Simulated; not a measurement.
## Pb(111) / 5.5 Å vacuum / Y(0001) under bias

How does Pb(111) / 5.5 Å vacuum / Y(0001) conduct as the bias rises, and where does the voltage fall?

Calculated with an electronic-structure code; plane-wave DFT, PBEsol, PAW files; density and current solved under bias between two reservoirs (Landauer), atoms on ideal sites; PAW set soft_1.

## Step 1: The starting structure

The cell holds 19 atoms: 10 Pb and 9 Y. Cell: a = 3.501 Å, b = 3.501 Å, c = 70.237 Å, α = 90.0°, β = 90.0°, γ = 120.0°. It derives from Pb and Y. Regions: left lead, 10 atoms (10 Pb); right lead, 9 atoms (9 Y). Vacuum lies along c.

Structure file:

```
Pb Y
1.0
     3.50074    0.00000    0.00000
    -1.75037    3.03173    0.00000
     0.00000    0.00000   70.23739
Pb Y
10 9
Cartesian
  0.0000 0.0000 7.0000
  0.0000 2.0212 9.8583
  1.7504 1.0106 12.7167
  0.0000 0.0000 15.5750
  0.0000 2.0212 18.4334
  1.7504 1.0106 21.2917
  0.0000 0.0000 24.1501
  0.0000 2.0212 27.0084
  1.7504 1.0106 29.8668
  0.0000 0.0000 32.7251
  1.7504 1.0106 38.2251
  0.0000 2.0212 41.3516
  1.7504 1.0106 44.4782
  0.0000 2.0212 47.6047
  1.7504 1.0106 50.7313
  0.0000 2.0212 53.8578
  1.7504 1.0106 56.9843
  0.0000 2.0212 60.1109
  1.7504 1.0106 63.2374
```

## Step 2: Under bias

The density is solved on a 6×6 mesh with one point along the slab's normal, since vacuum closes the cell; the transmission takes a finer 14×14 mesh, because tunnelling weighs small parts of the zone. The current is taken at 300 K, and the energy step of 0.036 eV resolves that Fermi function; the density is filled with the wider smearing of 0.1 eV, which the coarser mesh needs. The outer part of each lead acts as a reservoir. Both signs of the bias are run because the two electrodes differ.

Contents of input.yaml:

```yaml
crystal:
  lattice:
    - [3.5007442523, 0.0, 0.0]
    - [-1.7503721261, 3.0317334546, 0.0]
    - [0.0, 0.0, 70.2373899345]
  atoms:
    - { symbol: Pb, position: [0.0, 0.0, 0.0996620177] }
    - { symbol: Pb, position: [0.3333333333, 0.6666666667, 0.1403575179] }
    - { symbol: Pb, position: [0.6666666667, 0.3333333333, 0.181053018] }
    - { symbol: Pb, position: [0.0, 0.0, 0.2217485182] }
    - { symbol: Pb, position: [0.3333333333, 0.6666666667, 0.2624440183] }
    - { symbol: Pb, position: [0.6666666667, 0.3333333333, 0.3031395185] }
    - { symbol: Pb, position: [0.0, 0.0, 0.3438350186] }
    - { symbol: Pb, position: [0.3333333333, 0.6666666667, 0.3845305188] }
    - { symbol: Pb, position: [0.6666666667, 0.3333333333, 0.4252260189] }
    - { symbol: Pb, position: [0.0, 0.0, 0.4659215191] }
    - { symbol: "Y", position: [0.6666666667, 0.3333333333, 0.5442273901] }
    - { symbol: "Y", position: [0.3333333333, 0.6666666667, 0.5887412142] }
    - { symbol: "Y", position: [0.6666666667, 0.3333333333, 0.6332550382] }
    - { symbol: "Y", position: [0.3333333333, 0.6666666667, 0.6777688622] }
    - { symbol: "Y", position: [0.6666666667, 0.3333333333, 0.7222826862] }
    - { symbol: "Y", position: [0.3333333333, 0.6666666667, 0.7667965102] }
    - { symbol: "Y", position: [0.6666666667, 0.3333333333, 0.8113103342] }
    - { symbol: "Y", position: [0.3333333333, 0.6666666667, 0.8558241583] }
    - { symbol: "Y", position: [0.6666666667, 0.3333333333, 0.9003379823] }
kpoints:
  mp_grid: { grid: [6, 6, 1] }
hamiltonian:
  xc: pbesol
  pseudopotentials: { kind: paw, paw: { folder: soft_1 }, xc_functional: pbe }
scf:
  occupations: { method: fermi_dirac, width: 0.1 }
  max_iter: 80
output:
  current_voltage:
    leads: [[4, 5], [13, 15]]
    bias: [0.5, -0.5, 1.0, -1.0]
    kmesh: [14, 14]
    de: 0.036
    electrode_ends: [9, 10]
  write_potential: true
  write_density: true
  volumetric_format: npy
  elf: true
```

Command:

```bash
> dft run input.yaml --threads 4 --pin off --max-ram 15360MiB --backend cpu --events-out ev --progress --plain --runs-dir out
```

Numbers of over 12 decimals in the logs are rounded to 6 here.

Output:

```text
Engine: dft, aarch64-unknown-linux-gnu
Pseudopotentials: kind: paw
Pseudopotential: Pb, paw, valence charge 14, recommended cutoff 420 eV (normal), soft_1/Pb.paw
Pseudopotential: Y, paw, valence charge 11, recommended cutoff 420 eV (normal), soft_1/Y.paw
Functional definition: PBEsol
  exchange = pbesol_x
  correlation = pbesol_c
Crystal: 19 atoms, lattice volume = 745.452 Å³
Basis set: ecut = 420 eV, 14521 PW (Γ)
Bands: 144, of which v1, the nominal top of the filled ones, is band 120 counted from 1 (119 counted from 0)
Symmetry: 6 space group operations
Space group: P3m1 (ITA 156), of the structure as read, at distance tolerance 9.1e-5 Å
k-points: 7 of 36 (time reversal used)
Non-local potential: Pb, projectors of the file, l = 0: 2, l = 1: 2, l = 2: 2, l = 3: 1
Non-local potential: Y, projectors of the file, l = 0: 3, l = 1: 2, l = 2: 2, l = 3: 1
PAW form: soft (Blöchl's): semilocal exchange-correlation on the pseudo side does not see the compensation charge
PAW frozen core: Pb, regenerated for the run's functional, and the local potential with it (the file was generated under x = pbe(κ = 0.804, μ = 0.219515), c = pbe(β = 0.066725))
PAW frozen core: Y, regenerated for the run's functional, and the local potential with it (the file was generated under x = pbe(κ = 0.804, μ = 0.219515), c = pbe(β = 0.066725))
PAW one-centre angular grid: Pb, 590 points (default); XC on 64 Gauss nodes
PAW one-centre angular grid: Y, 590 points (default); XC on 64 Gauss nodes
Initial wavefunctions: pseudopotential atomic-orbital guess
Functional: x = pbesol(κ = 0.804, μ = 0.123457), c = pbesol(β = 0.046)
SCF iter   1: F=—  HF=-151731.478980 eV  |F-HF|=—  |Δ(HF+E_count)|=         —  Δρ=2.25e-2  dr2=2.24e3  ethr=3.10e-3  ⟨swp⟩=7.6  Hψ=3995  notcnv=0
preconditioner: auto → LDOS  [metal: Δε(μ)=0.049 eV  Ē_g=11.881 eV  σ=0.100 eV  W_gap=0.12  n_scr=164 (ndim 8)  ℏωp=17.6 eV  f_vac=0.160  D(μ)=12.25/eV (n_scr^D=38)  β→1.0]
SCF iter   2: F=—  HF=-151727.106133 eV  |F-HF|=—  |Δ(HF+E_count)|=    4.37e0  Δρ=1.74e-2  dr2=6.12e2  ethr=3.10e-3  ⟨swp⟩=6.0  Hψ=2350  notcnv=0  defer=2
SCF iter   3: F=—  HF=-151725.142148 eV  |F-HF|=—  |Δ(HF+E_count)|=    1.96e0  Δρ=3.74e-3  dr2=3.31e1  ethr=3.10e-3  ⟨swp⟩=4.1  Hψ=1866  notcnv=0  defer=1
SCF iter   4: F=—  HF=-151725.049310 eV  |F-HF|=—  |Δ(HF+E_count)|=   9.28e-2  Δρ=1.23e-3  dr2=1.14e0  ethr=3.10e-3  ⟨swp⟩=2.1  Hψ=1085  notcnv=0  defer=1
SCF iter   5: F=—  HF=-151725.046438 eV  |F-HF|=—  |Δ(HF+E_count)|=   2.87e-3  Δρ=5.08e-4  dr2=1.67e-1  ethr=4.77e-4  ⟨swp⟩=2.3  Hψ=1065  notcnv=0  defer=1
SCF iter   6: F=—  HF=-151725.046141 eV  |F-HF|=—  |Δ(HF+E_count)|=   2.97e-4  Δρ=1.76e-4  dr2=3.42e-2  ethr=6.97e-5  ⟨swp⟩=1.1  Hψ=1031  notcnv=0
SCF iter   7: F=—  HF=-151725.045982 eV  |F-HF|=—  |Δ(HF+E_count)|=   1.59e-4  Δρ=6.00e-5  dr2=2.18e-4  ethr=1.43e-5  ⟨swp⟩=1.9  Hψ=1099  notcnv=0
SCF iter   8: F=—  HF=-151725.045921 eV  |F-HF|=—  |Δ(HF+E_count)|=   6.06e-5  Δρ=2.34e-5  dr2=4.31e-5  ethr=9.14e-8  ⟨swp⟩=2.4  Hψ=1782  notcnv=0
SCF iter   9: F=—  HF=-151725.046203 eV  |F-HF|=—  |Δ(HF+E_count)|=   2.82e-4  Δρ=8.83e-6  dr2=5.97e-5  ethr=1.80e-8  ⟨swp⟩=2.0  Hψ=1126  notcnv=0
SCF iter  10: F=—  HF=-151725.046203 eV  |F-HF|=—  |Δ(HF+E_count)|=   5.99e-7  Δρ=3.20e-6  dr2=1.21e-6  ethr=1.80e-8  ⟨swp⟩=1.3  Hψ=1012  notcnv=0
SCF iter  11: F=-151725.046204 eV  HF=-151725.046204 eV  |F-HF|=4.07e-8  |Δ(HF+E_count)|=   1.45e-7  Δρ=1.75e-6  dr2=7.69e-8  ethr=4.18e-11  ⟨swp⟩=9.9  Hψ=4822  notcnv=0
SCF 1 converged in 11 iterations: F = -151725.046204 eV  dr2 = 7.69e-8
  greatest PAW one-centre occupation: 0.993 electrons in one spin orbital (limit 2), on the Y atom at site 18 (counted from 0), in its partial waves of l = 0
bias +0 V, iteration  1: dr2 4.41e-2 eV, mean Fermi level 7.5130 eV
bias +0 V, iteration  2: dr2 4.20e-4 eV, mean Fermi level 7.5161 eV
bias +0 V, iteration  3: dr2 1.81e-4 eV, mean Fermi level 7.5165 eV
bias +0 V, iteration  4: dr2 1.55e-5 eV, mean Fermi level 7.5167 eV
bias +0 V, iteration  5: dr2 8.48e-7 eV, mean Fermi level 7.5169 eV
bias +0 V, iteration  6: dr2 1.45e-7 eV, mean Fermi level 7.5170 eV
bias +0 V, iteration  7: dr2 4.57e-8 eV, mean Fermi level 7.5170 eV
bias +0.5 V, iteration  1: dr2 3.04e2 eV, mean Fermi level 7.6099 eV
bias +0.5 V, iteration  2: dr2 8.09e0 eV, mean Fermi level 7.5310 eV
bias +0.5 V, iteration  3: dr2 1.20e-1 eV, mean Fermi level 7.5158 eV
bias +0.5 V, iteration  4: dr2 1.80e-3 eV, mean Fermi level 7.5142 eV
bias +0.5 V, iteration  5: dr2 1.46e-4 eV, mean Fermi level 7.5141 eV
bias +0.5 V, iteration  6: dr2 9.92e-5 eV, mean Fermi level 7.5139 eV
bias +0.5 V, iteration  7: dr2 7.27e-6 eV, mean Fermi level 7.5140 eV
bias +0.5 V, iteration  8: dr2 7.27e-7 eV, mean Fermi level 7.5140 eV
bias +0.5 V, iteration  9: dr2 8.46e-8 eV, mean Fermi level 7.5140 eV
bias -0.5 V, iteration  1: dr2 1.14e-1 eV, mean Fermi level 7.5181 eV
bias -0.5 V, iteration  2: dr2 3.18e-3 eV, mean Fermi level 7.5188 eV
bias -0.5 V, iteration  3: dr2 1.53e-3 eV, mean Fermi level 7.5190 eV
bias -0.5 V, iteration  4: dr2 3.43e-4 eV, mean Fermi level 7.5188 eV
bias -0.5 V, iteration  5: dr2 5.08e-6 eV, mean Fermi level 7.5189 eV
bias -0.5 V, iteration  6: dr2 1.17e-6 eV, mean Fermi level 7.5189 eV
bias -0.5 V, iteration  7: dr2 2.96e-7 eV, mean Fermi level 7.5189 eV
bias -0.5 V, iteration  8: dr2 6.70e-8 eV, mean Fermi level 7.5189 eV
[...]
bias -1 V, iteration  2: dr2 2.45e-1 eV, mean Fermi level 7.5192 eV
bias -1 V, iteration  3: dr2 3.00e-2 eV, mean Fermi level 7.5198 eV
bias -1 V, iteration  4: dr2 6.19e-3 eV, mean Fermi level 7.5193 eV
bias -1 V, iteration  5: dr2 1.66e-4 eV, mean Fermi level 7.5194 eV
bias -1 V, iteration  6: dr2 7.69e-5 eV, mean Fermi level 7.5194 eV
bias -1 V, iteration  7: dr2 6.81e-6 eV, mean Fermi level 7.5194 eV
bias -1 V, iteration  8: dr2 4.77e-7 eV, mean Fermi level 7.5194 eV
bias -1 V, iteration  9: dr2 4.95e-8 eV, mean Fermi level 7.5194 eV
transmission: 84 of 816 steps passed
transmission: 164 of 816 steps passed
[...]
transmission: 816 of 816 steps passed
WARN: The output density's exchange-correlation potential varies sharply where the density is thin. Do not read a vacuum level from v_tot or v_xc, or from such a field of the output density. On a cell that repeats whose density bears no net charge and no dipole along the vacuum's axis use v_es (v_loc + v_h of the components); under efield.dipole_correction with no amplitude use v_es + v_field, which holds any externa [...]
SCF converged after 11 iterations
Free energy (F): -151725.046204 eV
Harris-Foulkes:  -151725.046204 eV  (|F-HF|=4.07e-8)
Internal energy: -151724.254110 eV  (E = F + TS)
E sigma→0 (E₀):  -151724.650157 eV
Entropy (-TS):   -0.792094 eV (-41.689 meV/atom)
Fermi energy:    7.512758 eV
--- Per-component energies (eV) ---
  E_band       = -2132.438025
  E_kinetic    = 5763.521797
  E_local      = -185193.359287  (includes V_loc(G=0)·N_el)
  E_nonlocal   = 3329.933554
  E_hartree    = 90119.905780
  E_xc         = -3627.827654
  E_vxc        = -3213.101677  (∫ρ·V_xc dr)
  E_paw        = -127302.576952  (= ΣΔE_a)
  E_vpaw       = -3059.242410  (= ΣTr[D̂ρ^β])
  E_aug_tail   = 0.000128  (compensation charges beyond the density's cutoff)
  E_ewald      = 65184.187862
  E_core_change = 1.960662  (= ΣΔE_core)
  E_smearing   = -0.792094  (= −TS)
  E_closure    = -0.000000  (closes the sum)
  Σ components = -151725.046204   (vs F -151725.046204, Δ=0.00e0)
--- Band table (eV; the first three rows and the last of 7) ---
  k-point 0: bands = [... 116 lower, 8.0693, 8.2787, 8.4530, 8.5063, 8.6027, 9.2630, 9.2630, 9.2631, ... 20 higher]
  k-point 1: bands = [... 116 lower, 8.1764, 8.3705, 8.4315, 8.4375, 8.5330, 8.6383, 8.6421, 8.7782, ... 20 higher]
  k-point 2: bands = [... 116 lower, 7.0120, 7.1461, 7.3040, 7.4535, 7.5494, 7.5784, 7.6433, 7.7733, ... 20 higher]
  k-point 6: bands = [... 116 lower, 7.1556, 7.1618, 7.1663, 7.1854, 7.1912, 7.2003, 7.2169, 7.2374, ... 20 higher]
--- Current–voltage curve ---
  leads      : [4, 5] from 7.00 to 32.73 and [13, 15] from 38.23 to 63.24 Å, reservoirs outside 23.37 and 47.32
  electrodes : end at 32.73 and 38.23 Å
  density    : 210 bands, filled at a thermal energy of 1.000e-1 eV; current at 300 K
  bias (V)   current (A)   every other point   every other energy   edges, levels   drop (V)   electrons moved   misfit (meV)   iterations
        +0      0.0000e0            0.0000e0             0.0000e0        0.0000e0     +0.000            0.00e0          239.8   7
      +0.5     9.9866e-6           1.0540e-5            9.9804e-6       8.1692e-9     +0.430           5.94e-3          174.8   9
      -0.5    -9.4538e-6          -9.9723e-6           -9.4568e-6       3.7061e-8     -0.428          -8.65e-3          258.1   8
        +1     1.5439e-5           1.5023e-5            1.5442e-5       1.3904e-8     +0.891           9.03e-3          116.0   9
        -1    -1.3899e-5          -1.3600e-5           -1.3915e-5       3.4780e-9     -0.875          -1.97e-2          266.6   9
  At 0 V the conductance is 2.3360e-5 S, 2.2010e14 S/m².
```

It took 17 min on 4 threads of Arm Neoverse V1, shared host; peak memory 3.5 GiB; 59 min of CPU time.

Reading the cycles: dr2 is the Hartree energy of the density residual (eV), the measure of convergence; HF is the Harris–Foulkes estimate of the energy, which meets the free energy F at convergence.

Numbers from this step:

| Quantity | Value |
| --- | --- |
| free energy | -151725.0462 eV |
| energy at zero smearing | -151724.6502 eV |
| Fermi energy | 7.513 eV |
| conductance at 0 V | 2.20e14 S/m² |
| conductance at 0 V per cell | 0.3015 G₀ |
| current at 0.5 V | 9.99e-6 A |
| voltage drop at 0.5 V | 0.4296 V |
| current at -0.5 V | -9.45e-6 A |
| voltage drop at -0.5 V | -0.4276 V |
| current at 1 V | 1.54e-5 A |
| voltage drop at 1 V | 0.8910 V |
| current at -1 V | -1.39e-5 A |
| voltage drop at -1 V | -0.8746 V |
| cell area | 10.61 Å² |
| I/V at the lowest positive bias, per cell | 0.2578 G₀ |

Cell area 10.613 Å². The current through one cell, I by bias:

| bias (V) | current through one cell, I (μA) |
| --- | --- |
| -1.000 | -13.9 |
| -0.500 | -9.45 |
| 0.000 | 0 |
| 0.500 | 9.99 |
| 1.000 | 15.4 |

Curves for up to five of the biases; the window between the two Fermi levels is ±V/2. The transmission per spin, zone mean by energy, zero at the mean Fermi level; read off at these points:

```
energy (eV)    0 V  0.5 V  -0.5 V     1 V    -1 V
     -0.792      -      -       -  0.0648  0.0575
     -0.684      -      -       -  0.0967  0.0581
     -0.576      -      -       -   0.133  0.0591
     -0.468      -  0.131  0.0341   0.200  0.0461
     -0.324      -  0.200  0.0515   0.209  0.0440
     -0.216  0.201  0.247   0.115   0.216  0.0526
     -0.108  0.257  0.277   0.174   0.202  0.0649
      0.000  0.305  0.285   0.258   0.217   0.140
      0.108  0.330  0.249   0.325   0.217   0.211
      0.216  0.309  0.240   0.357   0.174   0.303
      0.324      -  0.215   0.374   0.173   0.373
      0.468      -  0.150   0.294   0.231   0.391
      0.576      -      -       -   0.228   0.390
      0.684      -      -       -   0.246   0.306
      0.792      -      -       -   0.197   0.221
```

The open channels of the leads at 0 V, zone mean by energy, zero at the Fermi level:

```
energy (eV)  channels left  channels right
     -0.288           1.17           0.811
     -0.252           1.17           0.872
     -0.216           1.23           0.872
     -0.180           1.23           0.934
     -0.144           1.23           0.903
     -0.108           1.23            1.15
     -0.072           1.29            1.09
     -0.036           1.29            1.24
      0.000           1.29            1.24
      0.036           1.29            1.15
      0.072           1.35            1.27
      0.108           1.26            1.27
      0.144           1.26            1.09
      0.180           1.29            1.12
      0.216           1.35           0.939
      0.252           1.35           0.724
      0.288           1.35           0.587
```

The Hartree potential energy less that at 0 V, planar mean by z:

```
z (Å)  0.5 V (eV)  -0.5 V (eV)  1 V (eV)  -1 V (eV)
  0.0     -0.0254       0.0279   -0.0459     0.0562
  2.5       0.106       -0.100     0.214     -0.206
  5.0       0.226       -0.216     0.451     -0.445
  7.5       0.248       -0.247     0.491     -0.496
 10.0       0.247       -0.247     0.488     -0.496
 12.5       0.246       -0.247     0.487     -0.496
 15.0       0.239       -0.243     0.474     -0.490
 17.5       0.228       -0.227     0.456     -0.463
 20.0       0.217       -0.221     0.436     -0.453
 22.5       0.211       -0.219     0.425     -0.445
 25.0       0.209       -0.212     0.424     -0.435
 27.5       0.197       -0.200     0.417     -0.428
 30.0       0.198       -0.203     0.418     -0.420
 32.5       0.213       -0.220     0.434     -0.447
 35.0       0.111       -0.132     0.223     -0.230
 37.5      -0.141        0.206    -0.167      0.430
 40.0      -0.211        0.178    -0.481      0.377
 42.5      -0.209        0.186    -0.441      0.389
 45.0      -0.218        0.212    -0.459      0.435
 47.5      -0.215        0.217    -0.452      0.440
 50.0      -0.225        0.226    -0.470      0.455
 52.5      -0.242        0.243    -0.496      0.485
 55.0      -0.251        0.250    -0.509      0.500
 57.5      -0.253        0.252    -0.513      0.503
 60.0      -0.254        0.252    -0.514      0.503
 62.5      -0.253        0.253    -0.515      0.505
 65.0      -0.265        0.261    -0.528      0.522
 67.5      -0.170        0.168    -0.331      0.340
 70.0     -0.0380       0.0402   -0.0707     0.0811
```

Valence density in the ca plane at fractional y = 0.333, with atoms of Pb and Y within 0.2 Å of it. It is the smooth field of the valence electrons, not physical close to the nuclei.

Ten steps, logarithmic in the rise over the least value, from '0' (0.0 e/Å³) to '9' (7.4 e/Å³), each cell a mean:
```
22122456532112222110000000024554311112222111
11124688753211111100000000136787521111211111
11125899963211111100000000147888631111111111
11124799863211111100000000147888621111111111
21123577642112222100000000125676421111221111
32112344322122332210000000012343211112222111
42211222211123443210000000011222111123332211
43211122111123444210000000011111111123443211
32111233221123343210000000012222211122332111
```
Columns run along c (16.0 Å, from fractional 0.39 to 0.62 of the cell), rows up along a (3.5 Å). Atoms in or near the plane, at fractional coordinates: Pb at (0.43, 0.67), Y at (0.54, 0.67).

ELF in the ca plane at fractional y = 0.333, with atoms of Pb and Y within 0.2 Å of it. It is the smooth field of the valence electrons, not physical close to the nuclei.

Values, 5 rows by 16 columns, each cell a mean:
```
0.24 0.32 0.35 0.36 0.23 0.29 0.24 0.09 0.07 0.08 0.58 0.57 0.25 0.30 0.25 0.31
0.20 0.37 0.07 0.34 0.23 0.21 0.16 0.07 0.04 0.10 0.75 0.73 0.25 0.62 0.60 0.37
0.24 0.32 0.33 0.36 0.23 0.28 0.24 0.08 0.07 0.08 0.61 0.60 0.25 0.32 0.27 0.32
0.32 0.21 0.29 0.24 0.27 0.38 0.35 0.13 0.11 0.30 0.22 0.22 0.36 0.18 0.24 0.29
0.33 0.21 0.28 0.24 0.27 0.39 0.36 0.13 0.11 0.32 0.22 0.22 0.37 0.18 0.25 0.29
```
Columns run along c (16.0 Å, from fractional 0.39 to 0.62 of the cell), rows up along a (3.5 Å). Atoms in or near the plane, at fractional coordinates: Pb at (0.43, 0.67), Y at (0.54, 0.67).

Electrostatic potential energy in the ca plane at fractional y = 0.333, with atoms of Pb and Y within 0.2 Å of it. With pseudopotentials it is smooth inside the atoms' cores, unlike the true potential.

Ten even steps from '0' (-36 eV) to '9' (11 eV), each cell a mean:
```
89998633579999889999999999986435789998888999
99996100048999999999999999862000489999999999
99985011027999999999999999850000279999999998
99985001027999999999999999860000279999999998
99997400268999999999999999874102689999889999
89999866789998888999999999987667899998788999
78999999999988667899999999999888999987667899
78999999999987667899999999999999999987667899
78999888899998778999999999998888999988778899
```
Columns run along c (16.0 Å, from fractional 0.39 to 0.62 of the cell; values clipped at the 3rd and 97th percentile), rows up along a (3.5 Å). Atoms in or near the plane, at fractional coordinates: Pb at (0.43, 0.67), Y at (0.54, 0.67).

The biased cycles converged, and the potential of a lead differs from one period to the next by at most 267 meV, more than the few hundredths of an eV wanted.

By hand: at 1 V the transmission averages 0.200 per spin between −V/2 and V/2, so I ≈ G0 T V = 7.748×10⁻⁵ S × 0.200 × 1 V = 1.5e-5 A, against 1.5e-5 A from the program's sum.

## Step 3: Differences of the sweep

This step: plane-wave DFT, PBEsol, PAW files; density and current solved under bias between two reservoirs (Landauer), differences of the sweep; PAW set soft_1.

dI/dV by differences against bias:

| bias (V) | dI/dV by differences (G0 a cell) |
| --- | --- |
| -0.750 | 0.115 |
| -0.250 | 0.244 |
| 0.250 | 0.258 |
| 0.750 | 0.141 |

Rectification, by row:

```
|V| (V)  I(+V) / |I(-V)|
    0.5            1.056
      1            1.111
```

## Step 4: Results

```
conductance at 0 V        : 2.2e14 S/m²
current density at -1 V   : -1.31e14 A/m²
current density at -0.5 V : -8.91e13 A/m²
current density at 0.5 V  : 9.41e13 A/m²
current density at 1 V    : 1.45e14 A/m²
voltage drop at 1 V       : 0.891 V
```

In words: The junction passes 1.5e14 A/m² at 1 V and has a conductance of 2.2e14 S/m² at 0 V. With 0.30 G0 per surface cell the junction lies between tunnelling and contact. 89.1 % of the bias falls between the cuts in the two leads at 1 V, the rest at the reservoirs. From 0.5 to 1 V in size, I/V changes by a factor of 0.77 on the positive branch (sublinear) and 0.74 on the negative one (sublinear). At ±1 V the current is 1.1 times larger when the lower lead has the higher Fermi level, and the half mesh gives the same sense (1.1). The leads' potential fails to repeat by up to 267 meV, more than the few hundredths of an eV wanted. On every other k-point the current differs by up to 5.5 % (at 0.5 V), a sign, though no proof, that the mesh serves. Spin-orbit coupling is left out, which matters for Pb. Y(0001) is compressed by 4.1 % in plane to fit Pb(111), at its own atomic volume.

[Logs are printed without paths, hosts, clocks, repeated set-up lines and the standing remarks that a program may print on its own settings, such as how far it seeks lower states.]

[Hosts, paths, dates, database ids (printed as entryN), source tags and the programs' standing remarks are cut or masked in the printed files.]
